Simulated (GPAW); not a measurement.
```xyz
3
Lattice="3.303 0.000 0.000 -1.651 2.860 0.000 0.000 0.000 18.654" Properties=species:S:1:pos:R:3 subject="1T-SiS2 monolayer in an electric field" method="GPAW, PAW setups; slab in vacuum (and 2 further levels or steps)" program="GPAW 26.7.0" settings_of_one_run="mode pw, cutoff 400 eV, PBE, k mesh (12, 12), fermi-dirac smearing, smearing width 0.05 eV, nbands 200, dipole on, probe 5.8 Å, vac 8 Å" cost="10 runs, 11 min in all on 1 thread of Arm Neoverse V1, shared host (the runs of this entry)" notes="The layer’s cell and atoms come from the relaxation; spin-orbit coupling and temperature are left out." work_function_both_faces_fermi_level_placed_in_the_gap_by_the_smearing="5.76 eV" ionisation_energy_from_the_upper_face_highest_filled_level_on_the_mesh="6.48 eV" electron_affinity_from_the_upper_face_lowest_empty_kohn_sham_level_on_the_mesh="5.09 eV" dipole_along_the_normal="-7.3e-5 e Å, near the numerical noise" induced_dipole_per_field="0.239 e Å per V/Å" out_of_plane_polarisability_per_area_alpha_eps_0_a="4.58 Å"
S     1.651    0.953    8.000
Si    0.000    0.000    9.327
S     0.000    1.907   10.653
```

[Logs are printed without paths, hosts, clocks, repeated set-up lines and the standing remarks that a program may print on its own settings, such as how far it seeks lower states.]

[Hosts, paths, dates, database ids (printed as entryN), source tags and the programs' standing remarks are cut or masked in the printed files.]
